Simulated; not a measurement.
# Pb(100) + 4 layers Li(100) / 4.0 Å vacuum / Pb(100): current against voltage

How does Pb(100) + 4 layers Li(100) / 4.0 Å vacuum / Pb(100) conduct as the bias rises, and where does the voltage fall?

Main program and level: unnamed code; plane-wave DFT, PBE, PAW files; density and current solved under bias between two reservoirs (Landauer), atoms on ideal sites; PAW set soft_1.

### 1. The structure

The cell holds 24 atoms: 20 Pb and 4 Li. Cell: a = 3.501 Å, b = 3.501 Å, c = 69.970 Å, α = 90.0°, β = 90.0°, γ = 90.0°. It derives from Pb and Li. Regions: left lead, 14 atoms (10 Pb and 4 Li); right lead, 10 atoms (10 Pb). Vacuum lies along c.

### 2. Current against voltage

The density is solved on a 6×6 mesh with one point along the slab's normal, since vacuum closes the cell; the transmission takes a finer 12×12 mesh, because tunnelling weighs small parts of the zone. The current is taken at 300 K, and the energy step of 0.036 eV resolves that Fermi function; the density is filled with the wider smearing of 0.1 eV, which the coarser mesh needs. The outer part of each lead acts as a reservoir. Both signs of the bias are run because the two electrodes differ.

File input.yaml:

```yaml
crystal:
  lattice:
    - [3.5007442523, 0.0, 0.0]
    - [0.0, 3.5007442523, 0.0]
    - [0.0, 0.0, 69.9699237062]
  atoms:
    - { symbol: Pb, position: [0.0, 0.0, 0.1000429846] }
    - { symbol: Pb, position: [0.5, 0.5, 0.1354210423] }
    - { symbol: Pb, position: [0.0, 0.0, 0.1707991001] }
    - { symbol: Pb, position: [0.5, 0.5, 0.2061771578] }
    - { symbol: Pb, position: [0.0, 0.0, 0.2415552155] }
    - { symbol: Pb, position: [0.5, 0.5, 0.2769332732] }
    - { symbol: Pb, position: [0.0, 0.0, 0.312311331] }
    - { symbol: Pb, position: [0.5, 0.5, 0.3476893887] }
    - { symbol: Pb, position: [0.0, 0.0, 0.3830674464] }
    - { symbol: Pb, position: [0.5, 0.5, 0.4184455041] }
    - { symbol: Li, position: [0.0, 0.0, 0.4487420392] }
    - { symbol: Li, position: [0.5, 0.5, 0.4739570515] }
    - { symbol: Li, position: [0.0, 0.0, 0.4991720638] }
    - { symbol: Li, position: [0.5, 0.5, 0.5243870761] }
    - { symbol: Pb, position: [0.5, 0.5, 0.5815544959] }
    - { symbol: Pb, position: [0.0, 0.0, 0.6169325536] }
    - { symbol: Pb, position: [0.5, 0.5, 0.6523106113] }
    - { symbol: Pb, position: [0.0, 0.0, 0.687688669] }
    - { symbol: Pb, position: [0.5, 0.5, 0.7230667268] }
    - { symbol: Pb, position: [0.0, 0.0, 0.7584447845] }
    - { symbol: Pb, position: [0.5, 0.5, 0.7938228422] }
    - { symbol: Pb, position: [0.0, 0.0, 0.8292008999] }
    - { symbol: Pb, position: [0.5, 0.5, 0.8645789577] }
    - { symbol: Pb, position: [0.0, 0.0, 0.8999570154] }
kpoints:
  mp_grid: { grid: [6, 6, 1] }
hamiltonian:
  xc: pbe
  pseudopotentials: { kind: paw, paw: { folder: soft_1 } }
scf:
  occupations: { method: fermi_dirac, width: 0.1 }
  max_iter: 80
output:
  current_voltage:
    leads: [[4, 6], [18, 20]]
    bias: [0.5, -0.5, 1.0, -1.0]
    kmesh: [12, 12]
    de: 0.036
    electrode_ends: [13, 14]
  write_potential: true
  write_density: true
  volumetric_format: npy
  elf: true
```

On the command line:

```sh
dft run input.yaml --threads 4 --pin off --max-ram 15360MiB --backend cpu --events-out ev --progress --plain --runs-dir out
```

Numbers of over 12 decimals in the logs are rounded to 6 here.

Log:

```text
Engine: dft, aarch64-unknown-linux-gnu
Pseudopotentials: kind: paw
Pseudopotential: Pb, paw, valence charge 14, recommended cutoff 420 eV (normal), soft_1/Pb.paw
Pseudopotential: Li, paw, valence charge 3, recommended cutoff 420 eV (normal), soft_1/Li.paw
Functional definition: PBE
  parameter kappa = 0.804
  parameter beta = 0.066725
  exchange = pbe_x(kappa = kappa, mu = beta*pi^2/3)
  correlation = pbe_c(beta = beta)
Crystal: 24 atoms, lattice volume = 857.496 Å³
Basis set: ecut = 420 eV, 16701 PW (Γ)
Bands: 176, of which v1, the nominal top of the filled ones, is band 146 counted from 1 (145 counted from 0)
Symmetry: 8 space group operations
Space group: P4mm (ITA 99), of the structure as read, at distance tolerance 9.5e-5 Å
k-points: 10 of 36
Non-local potential: Pb, projectors of the file, l = 0: 2, l = 1: 2, l = 2: 2, l = 3: 1
Non-local potential: Li, projectors of the file, l = 0: 3, l = 1: 2, l = 2: 1
PAW form: soft (Blöchl's): semilocal exchange-correlation on the pseudo side does not see the compensation charge
PAW one-centre angular grid: Pb, 590 points (default); XC on 64 Gauss nodes
PAW one-centre angular grid: Li, 110 points (default); XC on 96 Gauss nodes
Initial density: superposition of atomic densities (neutral atoms: chi_scale 0, normalization atom)
Initial wavefunctions: pseudopotential atomic-orbital guess
Functional: x = pbe(κ = 0.804, μ = 0.219515), c = pbe(β = 0.066725)
SCF iter   1: F=—  HF=-238996.178134 eV  |F-HF|=—  |Δ(HF+E_count)|=         —  Δρ=1.16e-2  dr2=2.17e2  ethr=3.10e-3  ⟨swp⟩=9.9  Hψ=9178  notcnv=0  defer=19
preconditioner: auto → LDOS  [metal: Δε(μ)=0.016 eV  Ē_g=15.399 eV  σ=0.100 eV  W_gap=0.04  n_scr=174 (ndim 8)  ℏωp=21.4 eV  f_vac=0.156  D(μ)=15.52/eV (n_scr^D=60)  β→1.0]
SCF iter   2: F=—  HF=-238994.205695 eV  |F-HF|=—  |Δ(HF+E_count)|=    1.97e0  Δρ=5.06e-3  dr2=1.93e0  ethr=3.10e-3  ⟨swp⟩=3.0  Hψ=2273  notcnv=0  defer=59
SCF iter   3: F=—  HF=-238994.179099 eV  |F-HF|=—  |Δ(HF+E_count)|=   2.66e-2  Δρ=2.19e-3  dr2=1.13e-1  ethr=6.60e-4  ⟨swp⟩=2.6  Hψ=2511  notcnv=0  defer=57
SCF iter   4: F=—  HF=-238994.162782 eV  |F-HF|=—  |Δ(HF+E_count)|=   1.63e-2  Δρ=4.11e-4  dr2=9.61e-3  ethr=3.86e-5  ⟨swp⟩=2.2  Hψ=3071  notcnv=0  defer=57
SCF iter   5: F=—  HF=-238994.163213 eV  |F-HF|=—  |Δ(HF+E_count)|=   4.31e-4  Δρ=1.87e-4  dr2=2.18e-3  ethr=3.29e-6  ⟨swp⟩=2.0  Hψ=2654  notcnv=0  defer=57
SCF iter   6: F=—  HF=-238994.163132 eV  |F-HF|=—  |Δ(HF+E_count)|=   8.10e-5  Δρ=7.73e-5  dr2=1.92e-4  ethr=7.47e-7  ⟨swp⟩=2.0  Hψ=2928  notcnv=0  defer=57
SCF iter   7: F=—  HF=-238994.163129 eV  |F-HF|=—  |Δ(HF+E_count)|=   2.84e-6  Δρ=1.39e-5  dr2=4.33e-6  ethr=6.56e-8  ⟨swp⟩=2.2  Hψ=3134  notcnv=0  defer=57
SCF iter   8: F=—  HF=-238994.163314 eV  |F-HF|=—  |Δ(HF+E_count)|=   1.84e-4  Δρ=3.86e-6  dr2=4.27e-7  ethr=1.48e-9  ⟨swp⟩=2.2  Hψ=2591  notcnv=0  defer=57
SCF iter   9: F=-238994.163314 eV  HF=-238994.163314 eV  |F-HF|=3.61e-8  |Δ(HF+E_count)|=   9.78e-9  Δρ=1.56e-6  dr2=4.92e-8  ethr=3.42e-11  ⟨swp⟩=11.2  Hψ=7731  notcnv=0
SCF 1 converged in 9 iterations: F = -238994.163314 eV  dr2 = 4.92e-8
  greatest PAW one-centre occupation: 1.000 electrons in one spin orbital (limit 2), on the Li atom at site 13 (counted from 0), in its partial waves of l = 0
bias +0 V, iteration  1: dr2 8.27e-3 eV, mean Fermi level 7.3550 eV
bias +0 V, iteration  2: dr2 5.30e-4 eV, mean Fermi level 7.3576 eV
bias +0 V, iteration  3: dr2 1.84e-4 eV, mean Fermi level 7.3574 eV
bias +0 V, iteration  4: dr2 2.33e-5 eV, mean Fermi level 7.3575 eV
bias +0 V, iteration  5: dr2 3.06e-6 eV, mean Fermi level 7.3576 eV
bias +0 V, iteration  6: dr2 3.92e-8 eV, mean Fermi level 7.3577 eV
bias +0.5 V, iteration  1: dr2 1.60e2 eV, mean Fermi level 7.3147 eV
bias +0.5 V, iteration  2: dr2 1.56e1 eV, mean Fermi level 7.3354 eV
bias +0.5 V, iteration  3: dr2 1.34e-1 eV, mean Fermi level 7.3421 eV
bias +0.5 V, iteration  4: dr2 1.07e-2 eV, mean Fermi level 7.3406 eV
bias +0.5 V, iteration  5: dr2 2.93e-4 eV, mean Fermi level 7.3407 eV
bias +0.5 V, iteration  6: dr2 2.98e-5 eV, mean Fermi level 7.3407 eV
bias +0.5 V, iteration  7: dr2 1.47e-5 eV, mean Fermi level 7.3407 eV
bias +0.5 V, iteration  8: dr2 4.64e-7 eV, mean Fermi level 7.3407 eV
bias +0.5 V, iteration  9: dr2 3.48e-7 eV, mean Fermi level 7.3407 eV
bias +0.5 V, iteration 10: dr2 3.56e-9 eV, mean Fermi level 7.3407 eV
bias -0.5 V, iteration  1: dr2 3.57e-2 eV, mean Fermi level 7.3717 eV
bias -0.5 V, iteration  2: dr2 4.08e-3 eV, mean Fermi level 7.3758 eV
bias -0.5 V, iteration  3: dr2 1.17e-4 eV, mean Fermi level 7.3738 eV
bias -0.5 V, iteration  4: dr2 1.47e-5 eV, mean Fermi level 7.3741 eV
bias -0.5 V, iteration  5: dr2 9.31e-7 eV, mean Fermi level 7.3740 eV
bias -0.5 V, iteration  6: dr2 1.58e-7 eV, mean Fermi level 7.3740 eV
bias -0.5 V, iteration  7: dr2 9.09e-9 eV, mean Fermi level 7.3740 eV
bias +1 V, iteration  1: dr2 3.74e-1 eV, mean Fermi level 7.3257 eV
bias +1 V, iteration  2: dr2 3.17e-3 eV, mean Fermi level 7.3243 eV
bias +1 V, iteration  3: dr2 1.59e-3 eV, mean Fermi level 7.3237 eV
bias +1 V, iteration  4: dr2 1.59e-4 eV, mean Fermi level 7.3233 eV
bias +1 V, iteration  5: dr2 2.56e-5 eV, mean Fermi level 7.3232 eV
bias +1 V, iteration  6: dr2 8.73e-7 eV, mean Fermi level 7.3232 eV
bias +1 V, iteration  7: dr2 1.77e-7 eV, mean Fermi level 7.3231 eV
bias +1 V, iteration  8: dr2 7.81e-8 eV, mean Fermi level 7.3231 eV
bias -1 V, iteration  1: dr2 3.32e-1 eV, mean Fermi level 7.3897 eV
bias -1 V, iteration  2: dr2 6.73e-3 eV, mean Fermi level 7.3875 eV
bias -1 V, iteration  3: dr2 2.64e-3 eV, mean Fermi level 7.3867 eV
bias -1 V, iteration  4: dr2 1.91e-4 eV, mean Fermi level 7.3867 eV
bias -1 V, iteration  5: dr2 1.94e-5 eV, mean Fermi level 7.3865 eV
bias -1 V, iteration  6: dr2 2.59e-6 eV, mean Fermi level 7.3865 eV
bias -1 V, iteration  7: dr2 5.19e-7 eV, mean Fermi level 7.3865 eV
bias -1 V, iteration  8: dr2 4.09e-8 eV, mean Fermi level 7.3865 eV
transmission: 122 of 1176 steps passed
transmission: 240 of 1176 steps passed
[...]
transmission: 1176 of 1176 steps passed
WARN: The output density's exchange-correlation potential varies sharply where the density is thin. Do not read a vacuum level from v_tot or v_xc, or from such a field of the output density. On a cell that repeats whose density bears no net charge and no dipole along the vacuum's axis use v_es (v_loc + v_h of the components); under efield.dipole_correction with no amplitude use v_es + v_field, which holds any externa [...]
SCF converged after 9 iterations
Free energy (F): -238994.163314 eV
Harris-Foulkes:  -238994.163314 eV  (|F-HF|=3.61e-8)
Internal energy: -238993.624426 eV  (E = F + TS)
E sigma→0 (E₀):  -238993.893870 eV
Entropy (-TS):   -0.538887 eV (-22.454 meV/atom)
Fermi energy:    7.354785 eV
--- Per-component energies (eV) ---
  E_band       = -2054.604635
  E_kinetic    = 5925.846839
  E_local      = -167303.480683  (includes V_loc(G=0)·N_el)
  E_nonlocal   = 6023.012267
  E_hartree    = 80780.508670
  E_xc         = -4148.645625
  E_vxc        = -2801.582925  (∫ρ·V_xc dr)
  E_paw        = -207957.348307  (= ΣΔE_a)
  E_vpaw       = -5459.395068  (= ΣTr[D̂ρ^β])
  E_aug_tail   = 0.000895  (compensation charges beyond the density's cutoff)
  E_ewald      = 47686.481517
  E_smearing   = -0.538887  (= −TS)
  E_closure    = -0.000000  (closes the sum)
  Σ components = -238994.163314   (vs F -238994.163314, Δ=0.00e0)
--- Band table (eV; the first three rows and the last of 10) ---
  k-point 0: bands = [... 142 lower, 9.5470, 9.5804, 9.5804, 9.5875, 9.5875, 9.9415, 9.9415, 9.9421, ... 26 higher]
  k-point 1: bands = [... 142 lower, 8.0292, 8.1906, 8.3903, 8.6386, 8.7899, 8.9831, 9.1663, 9.5367, ... 26 higher]
  k-point 2: bands = [... 142 lower, 6.5874, 6.6600, 6.8458, 7.0782, 7.4694, 7.5570, 7.7898, 7.9618, ... 26 higher]
  k-point 9: bands = [... 142 lower, 5.6711, 5.6711, 6.2714, 6.2714, 6.3363, 6.3363, 6.9701, 6.9701, ... 26 higher]
--- Current–voltage curve ---
  leads      : [4, 6] from 7.00 to 29.28 and [18, 20] from 40.69 to 62.97 Å, reservoirs outside 21.18 and 48.79
  electrodes : end at 36.69 and 40.69 Å
  density    : 228 bands, filled at a thermal energy of 1.000e-1 eV; current at 300 K
  bias (V)   current (A)   every other point   every other energy   edges, levels   drop (V)   electrons moved   misfit (meV)   iterations
        +0      0.0000e0            0.0000e0             0.0000e0        0.0000e0     +0.000            0.00e0           48.7   6
      +0.5     1.3772e-5           1.2499e-5            1.3784e-5      7.7603e-10     +0.432           1.19e-2           51.3   10
      -0.5    -1.3459e-5          -1.1687e-5           -1.3506e-5       2.4266e-9     -0.439          -1.15e-2           70.7   7
        +1     2.8202e-5           2.6439e-5            2.8218e-5       1.0723e-9     +0.852           2.26e-2           59.8   8
        -1    -2.6490e-5          -2.4343e-5           -2.6495e-5       9.4440e-9     -0.875          -2.13e-2           82.9   8
  At 0 V the conductance is 2.5803e-5 S, 2.1054e14 S/m².
```

It took 23 min on 4 threads of Arm Neoverse V1, shared host; peak memory 4.7 GiB.

In the SCF lines HF is the Harris–Foulkes energy and dr2 the Hartree energy of the density residual, in eV; the loop may stop once dr2 is under the threshold and the program's other checks hold. Hψ counts applications of the Hamiltonian.

Numbers from this step:

```yaml
free_energy: -238994.1633 eV
energy_at_zero_smearing: -238993.8939 eV
fermi_energy: 7.355 eV
conductance_at_0_v: 2.11e14 S/m²
conductance_at_0_v_per_cell: 0.3330 G₀
current_at_0p5_v: 1.38e-5 A
voltage_drop_at_0p5_v: 0.4316 V
current_at_minus_0p5_v: -1.35e-5 A
voltage_drop_at_minus_0p5_v: -0.4392 V
current_at_1_v: 2.82e-5 A
voltage_drop_at_1_v: 0.8516 V
current_at_minus_1_v: -2.65e-5 A
voltage_drop_at_minus_1_v: -0.8747 V
cell_area: 12.26 Å²
i_v_at_the_lowest_positive_bias_per_cell: 0.3555 G₀
```

Cell area 12.255 Å². The current through one cell, I by bias:

| bias (V) | current through one cell, I (μA) |
| --- | --- |
| -1.000 | -26.5 |
| -0.500 | -13.5 |
| 0.000 | 0 |
| 0.500 | 13.8 |
| 1.000 | 28.2 |

Curves for up to five of the biases; the window between the two Fermi levels is ±V/2. The transmission per spin, zone mean by energy, zero at the mean Fermi level; read off at these points:

| energy (eV) | 0 V | 0.5 V | -0.5 V | 1 V | -1 V |
| --- | --- | --- | --- | --- | --- |
| -0.792 | - | - | - | 0.276 | 0.254 |
| -0.720 | - | - | - | 0.292 | 0.248 |
| -0.648 | - | - | - | 0.330 | 0.254 |
| -0.612 | - | - | - | 0.341 | 0.255 |
| -0.540 | - | 0.336 | 0.286 | 0.353 | 0.250 |
| -0.468 | - | 0.358 | 0.303 | 0.351 | 0.265 |
| -0.396 | - | 0.335 | 0.323 | 0.364 | 0.267 |
| -0.360 | - | 0.339 | 0.326 | 0.370 | 0.265 |
| -0.288 | 0.343 | 0.365 | 0.322 | 0.371 | 0.289 |
| -0.216 | 0.347 | 0.371 | 0.312 | 0.362 | 0.295 |
| -0.144 | 0.342 | 0.343 | 0.307 | 0.375 | 0.312 |
| -0.108 | 0.333 | 0.366 | 0.313 | 0.390 | 0.335 |
| -0.036 | 0.337 | 0.362 | 0.313 | 0.400 | 0.353 |
| 0.000 | 0.334 | 0.359 | 0.338 | 0.380 | 0.347 |
| 0.036 | 0.334 | 0.353 | 0.371 | 0.371 | 0.330 |
| 0.108 | 0.334 | 0.341 | 0.400 | 0.363 | 0.378 |
| 0.144 | 0.347 | 0.354 | 0.379 | 0.370 | 0.384 |
| 0.216 | 0.421 | 0.354 | 0.392 | 0.345 | 0.383 |
| 0.288 | 0.445 | 0.337 | 0.390 | 0.334 | 0.380 |
| 0.360 | - | 0.411 | 0.425 | 0.344 | 0.382 |
| 0.396 | - | 0.423 | 0.428 | 0.349 | 0.416 |
| 0.468 | - | 0.415 | 0.455 | 0.371 | 0.444 |
| 0.540 | - | 0.384 | 0.395 | 0.434 | 0.446 |
| 0.612 | - | - | - | 0.444 | 0.463 |
| 0.648 | - | - | - | 0.418 | 0.463 |
| 0.720 | - | - | - | 0.427 | 0.471 |
| 0.792 | - | - | - | 0.419 | 0.472 |

The open channels of the leads at 0 V, zone mean by energy, zero at the Fermi level:

| energy (eV) | channels left | channels right |
| --- | --- | --- |
| -0.288 | 1.49 | 1.49 |
| -0.252 | 1.49 | 1.49 |
| -0.216 | 1.49 | 1.49 |
| -0.180 | 1.49 | 1.49 |
| -0.144 | 1.52 | 1.52 |
| -0.108 | 1.52 | 1.63 |
| -0.072 | 1.58 | 1.58 |
| -0.036 | 1.58 | 1.58 |
| 0.000 | 1.58 | 1.58 |
| 0.036 | 1.58 | 1.58 |
| 0.072 | 1.52 | 1.52 |
| 0.108 | 1.52 | 1.52 |
| 0.144 | 1.52 | 1.52 |
| 0.180 | 1.52 | 1.53 |
| 0.216 | 1.56 | 1.56 |
| 0.252 | 1.56 | 1.56 |
| 0.288 | 1.56 | 1.56 |

Hartree potential energy less that at 0 V, planar mean against z:

| z (Å) | 0.5 V (eV) | -0.5 V (eV) | 1 V (eV) | -1 V (eV) |
| --- | --- | --- | --- | --- |
| 0.0 | -0.0149 | 0.0151 | -0.0196 | 0.0324 |
| 2.5 | 0.102 | -0.103 | 0.211 | -0.202 |
| 5.0 | 0.210 | -0.213 | 0.423 | -0.421 |
| 7.5 | 0.234 | -0.234 | 0.467 | -0.471 |
| 10.0 | 0.232 | -0.233 | 0.465 | -0.470 |
| 12.5 | 0.227 | -0.229 | 0.453 | -0.463 |
| 15.0 | 0.221 | -0.223 | 0.440 | -0.450 |
| 17.5 | 0.209 | -0.213 | 0.413 | -0.430 |
| 20.0 | 0.200 | -0.196 | 0.397 | -0.397 |
| 22.5 | 0.198 | -0.201 | 0.393 | -0.404 |
| 25.0 | 0.193 | -0.198 | 0.394 | -0.397 |
| 27.5 | 0.178 | -0.191 | 0.355 | -0.384 |
| 30.0 | 0.180 | -0.197 | 0.361 | -0.402 |
| 32.5 | 0.141 | -0.129 | 0.257 | -0.254 |
| 35.0 | 0.148 | -0.143 | 0.282 | -0.257 |
| 37.5 | 0.107 | -0.0791 | 0.194 | -0.126 |
| 40.0 | -0.219 | 0.216 | -0.435 | 0.440 |
| 42.5 | -0.211 | 0.208 | -0.410 | 0.418 |
| 45.0 | -0.225 | 0.233 | -0.442 | 0.465 |
| 47.5 | -0.233 | 0.237 | -0.456 | 0.468 |
| 50.0 | -0.227 | 0.237 | -0.456 | 0.470 |
| 52.5 | -0.245 | 0.246 | -0.488 | 0.484 |
| 55.0 | -0.254 | 0.254 | -0.507 | 0.505 |
| 57.5 | -0.262 | 0.260 | -0.524 | 0.515 |
| 60.0 | -0.264 | 0.264 | -0.528 | 0.525 |
| 62.5 | -0.266 | 0.266 | -0.533 | 0.529 |
| 65.0 | -0.241 | 0.238 | -0.470 | 0.475 |
| 67.5 | -0.132 | 0.130 | -0.250 | 0.261 |

Electrostatic potential energy in the ca plane at fractional y = 0.000, with atoms of Pb and Li within 0.2 Å of it. With pseudopotentials it is smooth inside the atoms' cores, unlike the true potential.

Values in eV, 5 rows by 16 columns, each cell a mean:
```
 -7  -3  10   5 -13   7  10  11  11  11  10  -1 -30 -14   9  10
  8   8  10   9   7   9  10  10  11  10   9   8  -3   4   9   9
 10  10  10  10  10  10   9  10  11   9   9   9   7   9   9   8
  6   7  10   9   5   9  10  11  11  10   9   6 -12   0   9   9
-13  -7  10   4 -21   6  10  11  11  11  10  -3 -30 -18   9  10
```
Columns run along c (16.0 Å, from fractional 0.44 to 0.67 of the cell; values clipped at the 3rd and 97th percentile), rows up along a (3.5 Å). Atoms in or near the plane, at fractional coordinates: Li at (0.45, 0.00), Li at (0.50, 0.00), Pb at (0.62, 0.00).

ELF in the ca plane at fractional y = 0.000, with atoms of Pb and Li within 0.2 Å of it. It is the smooth field of the valence electrons, not physical close to the nuclei.

Ten even steps from '0' (0.18 × 1e-1) to '9' (9.73 × 1e-1), each cell a mean:
```
14321001134200243111110048602676106830256531
44321111123433432111111000004676300001566531
33211111123333322111222211136776531125776542
22211111112222221122223333456666655567777642
22112211111121111122223334456666655667777642
32211111122333221112222322356776654456777542
43221111123444432111122100015776410003676532
34321111134311342111111014203676202410366531
03321001234100243111110069801675108950256531
```
Columns run along c (16.0 Å, from fractional 0.32 to 0.55 of the cell), rows up along a (3.5 Å). Atoms in or near the plane, at fractional coordinates: Pb at (0.38, 0.00), Li at (0.45, 0.00), Li at (0.50, 0.00).

Valence density in the ca plane at fractional y = 0.000, with atoms of Pb and Li within 0.2 Å of it. It is the smooth field of the valence electrons, not physical close to the nuclei.

Ten steps, logarithmic in the rise over the least value, from '0' (0.0 e/Å³) to '9' (7.5 e/Å³), each cell a mean:
```
16861000002785100000000000000113589975211001
01210000000221000000000000011112467763211111
10000000000000000000000000111111234432111111
10000000000000000000000001111111122221111111
10000000000000000000000001111111111111111111
10000000000000000000000000111111223322111111
00100000000110000000000000011112356543211111
14641000001563000000000000000112578874211011
28982000003996100000000000000113689985210001
```
Columns run along c (16.0 Å, from fractional 0.44 to 0.67 of the cell), rows up along a (3.5 Å). Atoms in or near the plane, at fractional coordinates: Li at (0.45, 0.00), Li at (0.50, 0.00), Pb at (0.62, 0.00).

The biased cycles converged, and the potential of a lead differs from one period to the next by at most 83 meV, more than the few hundredths of an eV wanted.

By hand: at 1 V the transmission averages 0.362 per spin between −V/2 and V/2, so I ≈ G0 T V = 7.748×10⁻⁵ S × 0.362 × 1 V = 2.8e-5 A, against 2.8e-5 A from the program's sum.

### 3. Slope of the curve

This step: plane-wave DFT, PBE, PAW files; density and current solved under bias between two reservoirs (Landauer), differences of the sweep; PAW set soft_1.

dI/dV by differences against bias:

| bias (V) | dI/dV by differences (G0 a cell) |
| --- | --- |
| -0.750 | 0.336 |
| -0.250 | 0.347 |
| 0.250 | 0.355 |
| 0.750 | 0.372 |

Rectification, by row:

| \|V\| (V) | I(+V) / \|I(-V)\| |
| --- | --- |
| 0.5 | 1.023 |
| 1 | 1.065 |

### 4. What came out

```
conductance at 0 V        : 2.1e14 S/m²
current density at -1 V   : -2.16e14 A/m²
current density at -0.5 V : -1.10e14 A/m²
current density at 0.5 V  : 1.12e14 A/m²
current density at 1 V    : 2.30e14 A/m²
voltage drop at 1 V       : 0.852 V
```

In words: The junction passes 2.3e14 A/m² at 1 V and has a conductance of 2.1e14 S/m² at 0 V. With 0.33 G0 per surface cell the junction lies between tunnelling and contact. 85.2 % of the bias falls between the cuts in the two leads at 1 V, the rest at the reservoirs. From 0.5 to 1 V in size, I/V changes by a factor of 1.0 on the positive branch (near linear) and 0.98 on the negative one (near linear). At ±1 V the two directions differ by 6.5 % (8.6 % on the half mesh), too little to show a rectification. The leads' potential fails to repeat by up to 83 meV, more than the few hundredths of an eV wanted. On every other k-point the current differs by up to 13 % (at -0.5 V), so the mesh isn't converged. Spin-orbit coupling is left out, which matters for Pb.

[Logs are printed without paths, hosts, clocks, repeated set-up lines and the standing remarks that a program may print on its own settings, such as how far it seeks lower states.]

[Hosts, paths, dates, database ids (printed as entryN), source tags and the programs' standing remarks are cut or masked in the printed files.]
